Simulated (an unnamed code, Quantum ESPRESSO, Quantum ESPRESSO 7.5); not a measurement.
**Complex bands of TlBr, caesium chloride type, lattice constant set to 4.138 Å**

Wanted: the complex band structure of TlBr, caesium chloride type, lattice constant set to 4.138 Å, as for a tunnel barrier.

Calculated with Quantum ESPRESSO 7.5; plane-wave DFT, LDA, PseudoDojo norm-conserving pseudopotentials (cross-check by the unnamed code with PAW datasets).

## 1. Starting point

The structure is cubic, space group Pm-3m (No. 221). Conventional cell: a = 4.138 Å, b = 4.138 Å, c = 4.138 Å, α = 90.00°, β = 90.00°, γ = 90.00°. Tl has 8 Br at 3.58 Å nearest. Nearest to Br lie 8 Tl at 3.58 Å. Farther neighbours and most contacts between anions are not listed.

## 2. Self-consistent run

pwcond needs a cell whose third axis lies along the current and stands perpendicular to the other two.

scf.in

```
&control
  prefix = 'scf'
  outdir = './out'
  pseudo_dir = './pseudo'
  calculation = 'scf'
  tprnfor = .true.
/
&system
  ibrav = 0
  nat = 2
  ntyp = 2
  ecutwfc = 54
  ecutrho = 216
  occupations = 'fixed'
  nbnd = 14
/
&electrons
  conv_thr = 1e-09
  mixing_beta = 0.6
  electron_maxstep = 120
/
ATOMIC_SPECIES
  Tl  204.3800  Tl.dojo-sr-lda-0.4.1-standard.upf
  Br  79.9040  Br.dojo-sr-lda-0.4.1-standard.upf
CELL_PARAMETERS angstrom
  4.13800000000000 0.00000000000000 0.00000000000000
  0.00000000000000 4.13800000000000 0.00000000000000
  0.00000000000000 0.00000000000000 4.13800000000000
ATOMIC_POSITIONS crystal
  Tl  0.000000000000 0.000000000000 0.000000000000
  Br  0.500000000000 0.500000000000 0.500000000000
K_POINTS automatic
  6 6 6 0 0 0
```

Launch:

```bash
> OMP_NUM_THREADS=1 mpirun -n 2 pw.x -nk 2 -in scf.in > scf.out
```

Log:

```text
Program PWSCF v.7.5 starts
[citation notice left out]

     Parallel version (MPI & OpenMP), running on       2 processor cores
     Number of MPI processes:                 2
     Threads/MPI process:                     1

     MPI processes distributed on     1 nodes
[...]
Current dimensions of program PWSCF are:
     Max number of different atomic species (ntypx) = 10
     Max number of k-points (npk) =  40000
     Max angular momentum in pseudopotentials (lmaxx) =  4
     Message from routine setup:
     using ibrav=0 with symmetry is DISCOURAGED, use correct ibrav instead

     K-points division:     npool     =       2
     Subspace diagonalization in iterative solution of the eigenvalue problem:
     a serial algorithm will be used

     G-vector sticks info
     --------------------
     sticks:   dense  smooth     PW     G-vecs:    dense   smooth      PW
     Sum        1049    1049    317                25677    25677    4169

     Using Slab Decomposition

     bravais-lattice index     =            0
     lattice parameter (alat)  =       7.8197  a.u.
     unit-cell volume          =     478.1543 (a.u.)^3
     number of atoms/cell      =            2
     number of atomic types    =            2
     number of electrons       =        20.00
     number of Kohn-Sham states=           14
     kinetic-energy cutoff     =      54.0000  Ry
     charge density cutoff     =     216.0000  Ry
     scf convergence threshold =      1.0E-09
     mixing beta               =       0.6000
     number of iterations used =            8  plain     mixing
     Exchange-correlation= SLA  PW   NOGX NOGC
                           (   1   4   0   0   0   0   0)

     celldm(1)=   7.819687  celldm(2)=   0.000000  celldm(3)=   0.000000
     celldm(4)=   0.000000  celldm(5)=   0.000000  celldm(6)=   0.000000

     crystal axes: (cart. coord. in units of alat)
               a(1) = (   1.000000   0.000000   0.000000 )
               a(2) = (   0.000000   1.000000   0.000000 )
               a(3) = (   0.000000   0.000000   1.000000 )

     reciprocal axes: (cart. coord. in units 2 pi/alat)
               b(1) = (  1.000000  0.000000  0.000000 )
               b(2) = (  0.000000  1.000000  0.000000 )
               b(3) = (  0.000000  0.000000  1.000000 )

     PseudoPot. # 1 for Tl read from file:
     ./pseudo/Tl.dojo-sr-lda-0.4.1-standard.upf
     Pseudo is Norm-conserving + core correction, Zval = 13.0
     Generated using ONCVPSP code by D. R. Hamann
     Using radial grid of 1936 points,  6 beta functions with:
                l(1) =   0
                l(2) =   0
                l(3) =   1
                l(4) =   1
                l(5) =   2
                l(6) =   2

     PseudoPot. # 2 for Br read from file:
     ./pseudo/Br.dojo-sr-lda-0.4.1-standard.upf
     Pseudo is Norm-conserving + core correction, Zval =  7.0
     Generated using ONCVPSP code by D. R. Hamann
     Using radial grid of 1084 points,  6 beta functions with:
                l(1) =   0
                l(2) =   0
                l(3) =   1
                l(4) =   1
                l(5) =   2
                l(6) =   2

     atomic species   valence    mass     pseudopotential
     Tl               13.00   204.38000     Tl( 1.00)
     Br                7.00    79.90400     Br( 1.00)

     48 Sym. Ops., with inversion, found

   Cartesian axes

     site n.     atom                  positions (alat units)
         1        Tl     tau(   1) = (   0.0000000   0.0000000   0.0000000  )
         2        Br     tau(   2) = (   0.5000000   0.5000000   0.5000000  )

     number of k points=    20
                       cart. coord. in units 2pi/alat
        k(    1) = (   0.0000000   0.0000000   0.0000000), wk =   0.0092593
        k(    2) = (   0.0000000   0.0000000   0.1666667), wk =   0.0555556
        k(    3) = (   0.0000000   0.0000000   0.3333333), wk =   0.0555556
        k(    4) = (   0.0000000   0.0000000  -0.5000000), wk =   0.0277778
        k(    5) = (   0.0000000   0.1666667   0.1666667), wk =   0.1111111
        k(    6) = (   0.0000000   0.1666667   0.3333333), wk =   0.2222222
        k(    7) = (   0.0000000   0.1666667  -0.5000000), wk =   0.1111111
        k(    8) = (   0.0000000   0.3333333   0.3333333), wk =   0.1111111
        k(    9) = (   0.0000000   0.3333333  -0.5000000), wk =   0.1111111
        k(   10) = (   0.0000000  -0.5000000  -0.5000000), wk =   0.0277778
[...]
k(   20) = (  -0.5000000  -0.5000000  -0.5000000), wk =   0.0092593

     Dense  grid:    25677 G-vectors     FFT dimensions: (  40,  40,  40)

     Estimated max dynamical RAM per process >      30.28 MB

     Estimated total dynamical RAM >      54.30 MB

     Initial potential from superposition of free atoms

     starting charge      19.9964, renormalised to      20.0000
     Starting wfcs are   13 randomized atomic wfcs +    1 random wfcs

     total cpu time spent up to now is        0.4 secs

     per-process dynamical memory:    24.4 Mb

     Self-consistent Calculation

     iteration #  1     ecut=    54.00 Ry     beta= 0.60
     Davidson diagonalization with overlap
     ethr =  1.00E-02,  avg # of iterations =  4.2

     Threshold (ethr) on eigenvalues was too large:
     Diagonalizing with lowered threshold

     Davidson diagonalization with overlap
     ethr =  3.30E-04,  avg # of iterations =  2.0

     total cpu time spent up to now is        1.5 secs

     total energy              =    -152.98562298 Ry
     estimated scf accuracy    <       0.06488080 Ry

     iteration #  2     ecut=    54.00 Ry     beta= 0.60
[...]
total energy              =    -153.00424917 Ry
     estimated scf accuracy    <       0.01715099 Ry

     iteration #  3     ecut=    54.00 Ry     beta= 0.60
[...]
total energy              =    -153.00772529 Ry
     estimated scf accuracy    <       0.00044688 Ry

     iteration #  4     ecut=    54.00 Ry     beta= 0.60
[...]
total energy              =    -153.00778957 Ry
     estimated scf accuracy    <       0.00001916 Ry

     iteration #  5     ecut=    54.00 Ry     beta= 0.60
[...]
total energy              =    -153.00779102 Ry
     estimated scf accuracy    <       0.00000228 Ry

     iteration #  6     ecut=    54.00 Ry     beta= 0.60
[...]
total energy              =    -153.00779136 Ry
     estimated scf accuracy    <       0.00000085 Ry

     iteration #  7     ecut=    54.00 Ry     beta= 0.60
[...]
End of self-consistent calculation

          k = 0.0000 0.0000 0.0000 (  3191 PWs)   bands (ev):

    -9.6554  -6.3476  -6.3476  -6.2210  -6.2210  -6.2210  -1.0522   2.6723
     2.6723   2.6723  10.1756  10.1756  10.1756  10.6329

          k = 0.0000 0.0000 0.1667 (  3190 PWs)   bands (ev):

    -9.6166  -6.3460  -6.3234  -6.2311  -6.2311  -6.2201  -1.1659   2.7358
     2.7659   2.7659   8.3989   9.9123   9.9123  10.8140

          k = 0.0000 0.0000 0.3333 (  3174 PWs)   bands (ev):

    -9.5365  -6.3427  -6.2758  -6.2511  -6.2511  -6.2183  -1.4074   2.9674
     2.9674   3.0802   6.4271   9.3751   9.3751  11.3193

          k = 0.0000 0.0000-0.5000 (  3218 PWs)   bands (ev):

    -9.4950  -6.3411  -6.2611  -6.2611  -6.2527  -6.2174  -1.5329   3.0769
     3.0769   3.4886   5.4241   9.1034   9.1034  13.5530

          k = 0.0000 0.1667 0.1667 (  3183 PWs)   bands (ev):

    -9.5821  -6.3334  -6.3095  -6.2375  -6.2311  -6.2285  -1.1835   2.2784
     2.8440   3.1956   7.9152   9.0430   9.7971  11.4857

          k = 0.0000 0.1667 0.3333 (  3201 PWs)   bands (ev):

    -9.5109  -6.3264  -6.2644  -6.2494  -6.2491  -6.2271  -1.2635   2.1960
     3.0097   3.2981   6.6495   8.7950   9.5089  11.9628

[...]
highest occupied, lowest unoccupied level (ev):     3.4886    5.4241

!    total energy              =    -153.00779150 Ry
     estimated scf accuracy    <          8.0E-10 Ry

     The total energy is the sum of the following terms:
     one-electron contribution =     -37.18372533 Ry
     hartree contribution      =      30.03828986 Ry
     xc contribution           =     -48.09843961 Ry
     ewald contribution        =     -97.76391643 Ry

     convergence has been achieved in   7 iterations

     Forces acting on atoms (cartesian axes, Ry/au):

     atom    1 type  1   force =     0.00000000    0.00000000    0.00000000
     atom    2 type  2   force =     0.00000000    0.00000000    0.00000000

     Total force =     0.000000     Total SCF correction =     0.000000

[...]
=------------------------------------------------------------------------------=
   JOB DONE.
=------------------------------------------------------------------------------=
```

Run time: 5.5 s. Hardware: 2 MPI ranks of Arm Neoverse V2, shared host; peak memory 0.13 GiB; 11 s of CPU time.

This step gave:

* free energy: -2081.7771 eV
* valence top, on the run's zero: 3.489 eV
* conduction bottom, on the run's zero: 5.424 eV
* gap by band count: 1.935 eV

The run needed 7 iterations to bring the estimated error under 1e-09 Ry.

(Continued in part 2 of 4.)

[Logs are printed without paths, hosts, clocks, repeated set-up lines and the standing remarks that a program may print on its own settings, such as how far it seeks lower states.]

[Hosts, paths, dates, database ids (printed as entryN), source tags and the programs' standing remarks are cut or masked in the printed files.]

[Maps of the electrostatic potential energy from the unnamed code leave out the sawtooth potential of an applied field or a dipole correction, so their vacuum need not be flat; planar profiles and work functions include it.]
